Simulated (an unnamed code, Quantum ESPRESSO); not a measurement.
# STM maps of 1T-HfTe2, 1 layer, part 2 of 3

Wanted: constant-height and constant-current maps of 1T-HfTe2, 1 layer.

Quantum ESPRESSO 7.5; plane-wave DFT, LDA, GBRV ultrasoft pseudopotentials; geometry and cross-check by the unnamed code with PAW datasets.

So far. Step 2 (Relaxation with the unnamed code): The relaxation lowers the energy by 41 meV an atom. Step 4 (Potential by pp.x): The vacuum is flat to 0.1 meV/Å, so its level is well defined. Inside the slab the curve depends on the local part of the pseudopotentials; only the vacuum level has a meaning of its own.

### Step 7. Image for the window 0 to 1 eV

ildos1.in reads:

```
&inputpp
  prefix = 'nscf'
  outdir = './out'
  filplot = 'ildos1.dat'
  plot_num = 10
  emin = -0.7517
  emax = 0.2483
/
```

Launch:

```bash
$ OMP_NUM_THREADS=1 mpirun -n 4 pp.x -in ildos1.in > ildos1.out
```

Numbers from this step:

```
corrugation, 0 to 1 eV, current set at 2.5 Å                                   : 1.287 Å
corrugation, 0 to 1 eV, current set at 3.5 Å                                   : 0.5751 Å
decay constant κ of the states from 0 to 1 eV (the density falls as exp(−2κz)) : 1.099 Å⁻¹
```

Window 0 to 1 eV. The planar mean of the window's density by height over the top atom:

```tsv
height over the top atom (Å)	planar mean of the window's density (e/Å³)
1.50	0.00272
1.70	0.00185
1.90	0.00123
2.10	8.1e-4
2.30	5.3e-4
2.50	3.4e-4
2.70	2.2e-4
2.90	1.4e-4
3.10	9.1e-5
3.30	5.8e-5
3.50	3.8e-5
3.70	2.4e-5
3.90	1.6e-5
4.10	1.0e-5
4.30	6.8e-6
4.50	4.5e-6
4.70	3.0e-6
4.90	1.9e-6
```

Density over a1 and a2. Window 0 to 1 eV about the Fermi level; constant height, 2.5 Å over the top atom.

Ten even steps from '0' (1.00 × 1e-4 e/Å³) to '9' (8.59 × 1e-4 e/Å³), each cell a mean:
```
000000111223344444444433322111000000
000011122334455555555443322111000000
000112233445666776665544322111000000
011123345566778877766544322111000000
112234456678888888776544322111000000
122345567889999998766543322111000111
233456678999999988765543222111111112
334556788999999987665433221111111122
344567788999998876654332211111111223
345567788888887765543322211111112223
445566777877776654433222111111112233
345556666666655443332221111111122233
344455555555444333222111111111122233
333444444444333222211111111111122223
223333333332222221111111111111112222
222222222222211111111111111111111112
111111111111111111111111111111111111
100000010111111111111111111111111110
000000000001111111122221111111100000
000000000011111222222222211111000000
000000000111122223333322221111000000
000000001112223333333333222111000000
```
Columns: a1 from 0 to 0.972; rows upwards: a2 from 0 to 0.972.

Tip height over the top atom over a1 and a2. Window 0 to 1 eV about the Fermi level; constant current, set by the mean density at 2.5 Å.

Ten even steps from '0' (1.57 Å) to '9' (2.85 Å), each cell a mean:
```
001123455667778888888877766554321000
012345566778888888888887766554321000
233456677888899999988887776554321111
345667788899999999998887776554322222
456677888999999999998887766554332334
567788899999999999998887766544333445
677888999999999999998887766544444556
778889999999999999988877665544445566
788899999999999999888776655544555667
788899999999999998887766655555556677
788899999999999888877666555555556677
788888999999888887776665555555566677
778888888888887777666555555555566677
777788888877777766655555444555566667
677777777776666665555544444555556666
666666666666655555555544455555555556
555555555555555555555555555555555555
444444444444444555555555555544444444
222222233334445555566665555544433332
111111223344555666666666655544332211
000001233445566677777776665544322100
000012344556677777777777666544321000
```
Columns: a1 from 0 to 0.972; rows upwards: a2 from 0 to 0.972.

Density over a1 and a2. Window 0 to 1 eV about the Fermi level; constant height, 3.5 Å over the top atom.

Ten even steps from '_' (1.77 × 1e-5 e/Å³) to '@' (6.38 × 1e-5 e/Å³), each cell a mean:
```
______......::::::----==++++++++++****++++++++++==----::::::......______
____......::----======++++++****####****++++++++====----::........______
__....::::----==++++**##**####%%%%######******++++==----::....____....__
..::::----====++++****####%%%%@@%%%%##******++++====----::::............
::::--====++++**######%%%%%%@@%%%%%%%%####**++++++==--::::::............
------==++******%%%%@@@@@@@@@@@@@@@@%%##******++==------::::::..::::::::
======++**##**##%%@@@@@@@@@@@@@@@@%%##**##**++====----::::::::::--::::--
==++++++######%%@@@@@@@@@@@@@@@@%%%%####**++++====--------::::--------==
==++++**##%%%%%%@@@@@@@@@@@@%%%%%%##****++++====------::::::::------====
++++**####%%%%%%%%@@@@@@%%%%%%%%####**++++====------::::--::::------====
++****##########%%%%%%%%######********++====------::::----::::------==++
++++++****##****####********++++++++++++====------------------======++++
==++++++****************++++++==============----------------============
==++++++++++++++++++++==++++====----------------::::----------------====
====--==============--======--------::------::::::::--------::--------==
--------------==------------------::----------------------::::----------
::::::::::::::::::::::::----::::--------------------------::::----::::::
............::::..::::::--::::::::::::------------::::::::::::::::::::..
__........__......::::::----::----------====------------::--::..::......
______..__........::::::--------------======--------------::::........__
__________........::::::----==========++==========----::::::........____
____________..::..::----==========++++++++========------::::..____..____
```
Columns: a1 from 0 to 0.972; rows upwards: a2 from 0 to 0.972.

Tip height over the top atom over a1 and a2. Window 0 to 1 eV about the Fermi level; constant current, set by the mean density at 3.5 Å.

Ten even steps from '_' (3.15 Å) to '@' (3.72 Å), each cell a mean:
```
____......----====++++****####%%##############****++======--::....______
__....::----====++******####%%%%%%%%%%%%##********++====----::....______
::::::--==++++******####%%%%%%%%%%%%%%%%%%####****++++++----::::......__
..----==++****######%%%%%%@@@@@@@@%%%%%%%%######**++======::..::......::
--====++**######%%%%%%%%@@@@@@@@@@%%%%%%%%######**++======--::::::::----
==++++****####%%%%%%%%@@@@@@@@@@%%%%%%%%%%####****++++====------------==
++******##%%%%@@%%@@@@@@@@@@@@@@%%%%@@%%%%##******++++==----------====++
**######%%%%%%@@@@@@@@@@@@@@@@@@@@%%%%%%######****++++==--------==++++**
####%%%%%%%%%%@@@@@@@@@@@@@@@@@@%%%%%%%%######**++++++++======++++++****
######%%%%%%%%@@@@%%%%@@@@@@@@%%%%%%######****++++++++++====++++++++++##
######%%%%%%%%@@%%%%%%@@%%%%%%%%########**++++++======++======++++++****
####%%%%%%%%%%%%%%%%%%%%%%%%%%%%####******++++++============++++********
######**########################****++++**++++++========++++++**++****##
**********########**************++++++++++++++++====++++++++++++++++****
****++**************++******++++++==============================++++++**
++++====++++++====++++++++++++++++============++============++++++++++++
======--====--================++==++++======++++======++++==============
::------------::------------====++======++++++++======++======----------
::........--::::::::--------==++====++++++**++++====++====--------::--::
..........__..::::::----====++++++++++****++++++++++++==------::::::..__
________......::------==++++++********************++++==------::......__
________..::::..======++******##########**####****++++====::..--..______
```
Columns: a1 from 0 to 0.972; rows upwards: a2 from 0 to 0.972.

### Step 8. Image for the window -0.3 to 0 eV

ildos2.in reads:

```
&inputpp
  prefix = 'nscf'
  outdir = './out'
  filplot = 'ildos2.dat'
  plot_num = 10
  emin = -1.0517
  emax = -0.7517
/
```

Launch:

```bash
$ OMP_NUM_THREADS=1 mpirun -n 4 pp.x -in ildos2.in > ildos2.out
```

Read from the output:

| Quantity | Value |
| --- | --- |
| decay constant κ of the states from -0.3 to 0 eV (the density falls as exp(−2κz)) | 1.412 Å⁻¹ |

Window -0.3 to 0 eV. Planar mean of the window's density against height over the top atom:

```tsv
height over the top atom (Å)	planar mean of the window's density (e/Å³)
1.50	1.9e-4
1.70	1.1e-4
1.90	6.4e-5
2.10	3.6e-5
2.30	2.0e-5
2.50	1.2e-5
2.70	6.5e-6
2.90	3.7e-6
3.10	2.1e-6
3.30	1.2e-6
3.50	6.8e-7
3.70	3.8e-7
3.90	2.2e-7
4.10	1.3e-7
4.30	7.7e-8
4.50	4.9e-8
4.70	3.0e-8
4.90	1.5e-8
```

Density over a1 and a2. Window -0.3 to 0 eV about the Fermi level; constant height, 2.5 Å over the top atom.

Values in units of 1e-5 e/Å³, 12 rows by 16 columns, each cell a mean:
```
0.1 0.3 0.5 0.8 1.2 1.6 1.8 2.0 1.9 1.7 1.4 1.0 0.7 0.4 0.2 0.1
0.3 0.6 1.0 1.5 2.0 2.4 2.6 2.7 2.5 2.1 1.6 1.1 0.7 0.4 0.2 0.2
0.7 1.1 1.7 2.3 2.8 3.1 3.2 3.1 2.7 2.2 1.6 1.1 0.6 0.3 0.3 0.4
1.1 1.7 2.3 2.9 3.3 3.5 3.4 3.1 2.6 2.0 1.4 0.9 0.5 0.3 0.4 0.6
1.5 2.1 2.7 3.1 3.4 3.4 3.2 2.8 2.2 1.6 1.1 0.6 0.4 0.4 0.6 0.9
1.7 2.2 2.6 3.0 3.1 2.9 2.6 2.2 1.6 1.1 0.7 0.5 0.4 0.5 0.7 1.1
1.6 2.0 2.3 2.4 2.4 2.2 1.8 1.4 1.0 0.7 0.5 0.4 0.4 0.5 0.8 1.2
1.3 1.5 1.7 1.7 1.6 1.3 1.1 0.8 0.6 0.4 0.3 0.3 0.4 0.5 0.7 1.0
0.9 1.0 1.0 1.0 0.8 0.7 0.6 0.4 0.4 0.3 0.3 0.3 0.4 0.4 0.6 0.7
0.5 0.5 0.5 0.4 0.4 0.4 0.4 0.4 0.4 0.5 0.5 0.4 0.4 0.4 0.4 0.4
0.2 0.2 0.2 0.2 0.3 0.4 0.6 0.7 0.8 0.8 0.7 0.6 0.5 0.3 0.2 0.2
0.1 0.1 0.2 0.4 0.6 0.9 1.1 1.2 1.3 1.2 1.1 0.8 0.6 0.3 0.2 0.1
```
Columns: a1 from 0 to 0.972; rows upwards: a2 from 0 to 0.972.

### Step 9. States from 0 to 2.2 eV

ildos3.in reads:

```
&inputpp
  prefix = 'nscf'
  outdir = './out'
  filplot = 'ildos3.dat'
  plot_num = 10
  emin = -0.7517
  emax = 1.4483
/
```

Launch:

```bash
$ OMP_NUM_THREADS=1 mpirun -n 4 pp.x -in ildos3.in > ildos3.out
```

Read from the output:

| Item | Value |
| --- | --- |
| corrugation, 0 to 2.2 eV, current set at 2.5 Å | 0.7929 Å |
| corrugation, 0 to 2.2 eV, current set at 3.5 Å | 0.3136 Å |
| decay constant κ of the states from 0 to 2.2 eV (the density falls as exp(−2κz)) | 0.9397 Å⁻¹ |

Window 0 to 2.2 eV. Table of planar mean of the window's density by height over the top atom:

```tsv
height over the top atom (Å)	planar mean of the window's density (e/Å³)
1.50	0.00787
1.70	0.00570
1.90	0.00406
2.10	0.00286
2.30	0.00199
2.50	0.00138
2.70	9.5e-4
2.90	6.5e-4
3.10	4.5e-4
3.30	3.1e-4
3.50	2.1e-4
3.70	1.4e-4
3.90	1.0e-4
4.10	6.9e-5
4.30	4.8e-5
4.50	3.4e-5
4.70	2.4e-5
4.90	1.6e-5
```

Tip height over the top atom over a1 and a2. Window 0 to 2.2 eV about the Fermi level; constant current, set by the mean density at 2.5 Å.

Values in Å, 12 rows by 16 columns, each cell a mean:
```
2.05 2.15 2.28 2.40 2.50 2.56 2.60 2.62 2.62 2.59 2.53 2.46 2.35 2.23 2.10 2.02
2.21 2.33 2.44 2.54 2.62 2.66 2.69 2.69 2.67 2.63 2.56 2.47 2.35 2.23 2.14 2.12
2.36 2.47 2.57 2.64 2.70 2.73 2.74 2.73 2.69 2.64 2.56 2.46 2.35 2.25 2.22 2.26
2.48 2.57 2.65 2.71 2.75 2.76 2.76 2.73 2.69 2.62 2.53 2.44 2.35 2.30 2.31 2.38
2.56 2.63 2.69 2.73 2.76 2.76 2.74 2.70 2.65 2.57 2.49 2.41 2.35 2.34 2.39 2.47
2.59 2.65 2.69 2.72 2.73 2.71 2.69 2.64 2.58 2.51 2.43 2.37 2.35 2.38 2.44 2.51
2.57 2.62 2.65 2.66 2.66 2.64 2.60 2.55 2.49 2.43 2.38 2.35 2.36 2.40 2.46 2.52
2.52 2.55 2.56 2.57 2.55 2.53 2.49 2.45 2.40 2.37 2.35 2.34 2.36 2.39 2.44 2.48
2.42 2.43 2.44 2.43 2.42 2.40 2.39 2.37 2.36 2.35 2.35 2.35 2.36 2.37 2.38 2.40
2.28 2.28 2.28 2.29 2.30 2.32 2.34 2.36 2.37 2.38 2.38 2.37 2.35 2.32 2.31 2.29
2.11 2.11 2.14 2.20 2.27 2.33 2.39 2.43 2.45 2.45 2.43 2.40 2.34 2.28 2.21 2.15
2.00 2.04 2.14 2.26 2.36 2.44 2.49 2.53 2.54 2.53 2.49 2.43 2.35 2.24 2.13 2.03
```
Columns: a1 from 0 to 0.972; rows upwards: a2 from 0 to 0.972.

### Step 10. Cross-check with the unnamed code

A second code with its own PAW datasets, on the same atoms.

Level of this step: plane-wave DFT, PBE, unnamed-code PAW (unnamed code).

input.yaml reads:

```yaml
crystal:
  lattice:
    - [3.97, 0.0, 0.0]
    - [-1.985, 3.438120853, 0.0]
    - [0.0, 0.0, 19.7931473299]
  atoms:
    - { symbol: Te, position: [0.6666666667, 0.3333333333, 0.4103688567] }
    - { symbol: Hf, position: [0.0, 0.0, 0.5] }
    - { symbol: Te, position: [0.3333333333, 0.6666666667, 0.5896311433] }
kpoints:
  mp_grid: { grid: [18, 18, 1] }
hamiltonian:
  xc: pbe
scf:
  occupations: { method: fermi_dirac, width: 0.05 }
  convergence: { dr2_threshold: 1.0e-08 }
output:
  band_densities:
    - { e_range: [-1.0, 0.0] }
    - { e_range: [0.0, 1.0] }
    - { e_range: [-0.3, 0.0] }
    - { e_range: [0.0, 2.2] }
  write_potential: true
  write_density: true
  volumetric_format: npy
```

Launch:

```bash
$ dft run input.yaml --threads 4 --pin off --max-ram 8192MiB --backend cpu --events-out ev --progress --plain --runs-dir out
```

Wall time 6.8 s (4 threads); peak memory 0.99 GiB.

Read from the output:

- free energy: -29683.7351 eV
- energy at zero smearing: -29683.7322 eV
- smearing term TS: 0.005814 eV
- Fermi energy: 0.6512 eV
- corrugation, -1 to 0 eV, current set at 3.5 Å: 0.6069 Å
- decay constant κ of the states from -1 to 0 eV (the density falls as exp(−2κz)): 1.262 Å⁻¹
- apparent barrier height (κ/0.512)², -1 to 0 eV: 6.072 eV
- corrugation, 0 to 1 eV, current set at 2.5 Å: 1.349 Å
- corrugation, 0 to 1 eV, current set at 3.5 Å: 0.5849 Å
- decay constant κ of the states from 0 to 1 eV (the density falls as exp(−2κz)): 1.091 Å⁻¹
- apparent barrier height (κ/0.512)², 0 to 1 eV: 4.536 eV
- corrugation, -0.3 to 0 eV, current set at 3.5 Å: 1.301 Å
- decay constant κ of the states from -0.3 to 0 eV (the density falls as exp(−2κz)): 1.390 Å⁻¹
- apparent barrier height (κ/0.512)², -0.3 to 0 eV: 7.358 eV

(Continued in part 3 of 3.)

[Logs are printed without paths, hosts, clocks, repeated set-up lines and the standing remarks that a program may print on its own settings, such as how far it seeks lower states.]

[Hosts, paths, dates, database ids (printed as entryN), source tags and the programs' standing remarks are cut or masked in the printed files.]

[Maps of the electrostatic potential energy from the unnamed code leave out the sawtooth potential of an applied field or a dipole correction, so their vacuum need not be flat; planar profiles and work functions include it.]
